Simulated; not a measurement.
Records of electronic-structure calculations.

```
! title: 4-layer alpha-Ga2S3 ferroelectric layer (AB) in a perpendicular field
! method: plane-wave DFT, PBE-D3(BJ), built-in PAW (and 1 further level or step)
! program: unnamed code
! settings of one run: cutoff 420 eV, 18×18×1 k-mesh, Fermi-Dirac occupations, smearing width 0.02585 eV, 4 layers, stack 4-layer alpha-Ga2S3 ferroelectric layer (AB), PAW set soft 2
! cost: 6 runs, 42 min in all on 4 threads of Arm Neoverse V2, shared host (the runs of this entry)
! notes: The program’s warnings: xc potential rough in thin density. There is no gap over 0.03 eV, with or without the field. Spin-orbit coupling is left out.
! gap without field: none
! work function, upper face: 6.81 eV
! step between the vacuum levels: 3.25 eV
! equivalent conductor thickness, atoms held: 34.5 Å
CELL_PARAMETERS angstrom
3.60330 0.00000 0.00000
-1.80165 3.12055 0.00000
0.00000 0.00000 50.81307
ATOMIC_POSITIONS crystal
S 0.00000 0.00000 0.17712
Ga 0.33333 0.66667 0.19792
S 0.33333 0.66667 0.24134
Ga 0.66667 0.33333 0.27128
S 0.00000 0.00000 0.29400
S 0.66667 0.33333 0.35403
Ga 0.00000 0.00000 0.37454
S 0.00000 0.00000 0.41808
Ga 0.33333 0.66667 0.44782
S 0.66667 0.33333 0.47061
S 0.00000 0.00000 0.52930
Ga 0.33333 0.66667 0.54981
S 0.33333 0.66667 0.59336
Ga 0.66667 0.33333 0.62309
S 0.00000 0.00000 0.64587
S 0.66667 0.33333 0.70598
Ga 0.00000 0.00000 0.72649
S 0.00000 0.00000 0.77005
Ga 0.33333 0.66667 0.80012
S 0.66667 0.33333 0.82288
```

[Logs are printed without paths, hosts, clocks, repeated set-up lines and the standing remarks that a program may print on its own settings, such as how far it seeks lower states.]

[Hosts, paths, dates, database ids (printed as entryN), source tags and the programs' standing remarks are cut or masked in the printed files.]

[Maps of the electrostatic potential energy from the program leave out the sawtooth potential of an applied field or a dipole correction, so their vacuum need not be flat; planar profiles and work functions include it.]
